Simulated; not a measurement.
## Ta2NOF MXene under Ti2CF2 MXene, AC: dipole of the cell against applied field, fitted and tested on a withheld row

System: Ta2NOF MXene under Ti2CF2 MXene, AC, 3 F, 2 Ta, 1 N, 1 O, 2 Ti and 1 C in the cell. Cell as run: a = 3.098, b = 3.098, c = 29.878 Å, angles 90.0, 90.0, 120.0°, 10 atoms. From the study “Stack of Ta2NOF MXene under Ti2CF2 MXene, shifted by two thirds of the diagonal in a perpendicular field”.

Method: plane-wave DFT, r2SCAN-D4, built-in PAW; response to a field along the normal, atoms held. The program's warnings: vacuum below Fermi and xc potential rough in thin density. There is no gap over 0.03 eV, with or without the field. The first relaxation ran with spin and lost its moment, and the later runs have none; other magnetic states were not tried. Spin-orbit coupling is left out, which matters for the bands of elements this heavy.

Computed values, one withheld:

| applied field (V/Å) | dipole of the cell (e·Å) |
| --- | --- |
| -0.3 | -0.2076 |
| -0.1 | ? |
| 0 | -0.0410 |
| 0.1 | 0.0145 |
| 0.5 | 0.2369 |

Fit the rows given and predict the dipole of the cell at applied field = -0.1 V/Å.

**Law.** In a weak field the induced dipole is proportional to the field, so the points should lie on a straight line whose intercept is the permanent dipole. In symbols, p = c0 + c1 F, with dipole of the cell in e·Å.

**Fit.** Least squares on 4 rows: the means are 0.075 for F and 7.0000e-4 for the value; the sums about the means are Sxx = 0.3275 and Sxy = 0.18197. So c1 = Sxy/Sxx = 0.555634 and c0 = 7.0000e-4 − c1 × 0.075 = -0.040973.

| applied field (V/Å) | computed | fit | computed − fit |
| --- | --- | --- | --- |
| -0.3 | -0.2076 | -0.20766 | 0.00006 |
| 0 | -0.0410 | -0.04097 | -0.00003 |
| 0.1 | 0.0145 | 0.01459 | -0.00009 |
| 0.5 | 0.2369 | 0.23684 | 0.00006 |

The slope, 0.556 e Å²/V, is the response of the cell; times 14.40 eV Å it is a polarisability volume α of 8 Å³. Over the cell's area of 8.314 Å², 4πα/A = 12.1 Å, which in a slab model is d (1 − 1/ε).

**Prediction.** At applied field = -0.1 V/Å the law predicts -0.09654 e·Å. The computed value is -0.0966 e·Å, within one unit of its last digit of the prediction. The row lies between fitted rows, so this is an interpolation. The miss is of the size of the rounding of the printed values.

Measured cost of this study's runs, whether or not they are used above (r2SCAN-D4, Ta2Ti2CNOF3, 10 atoms, k-mesh 18×18×1, cutoff 500 eV), all on 8 threads of Intel Xeon at 2.60GHz (Ice Lake), shared host:

| run | runs | wall time |
| --- | --- | --- |
| SCF, bands and DOS | 2 | 32 to 34 s each |
| SCF and bands | 3 | 19 to 36 s each |

[Hosts, paths, dates, database ids (printed as entryN), source tags and the programs' standing remarks are cut or masked in the printed files.]

[Maps of the electrostatic potential energy from the program leave out the sawtooth potential of an applied field or a dipole correction, so their vacuum need not be flat; planar profiles and work functions include it.]
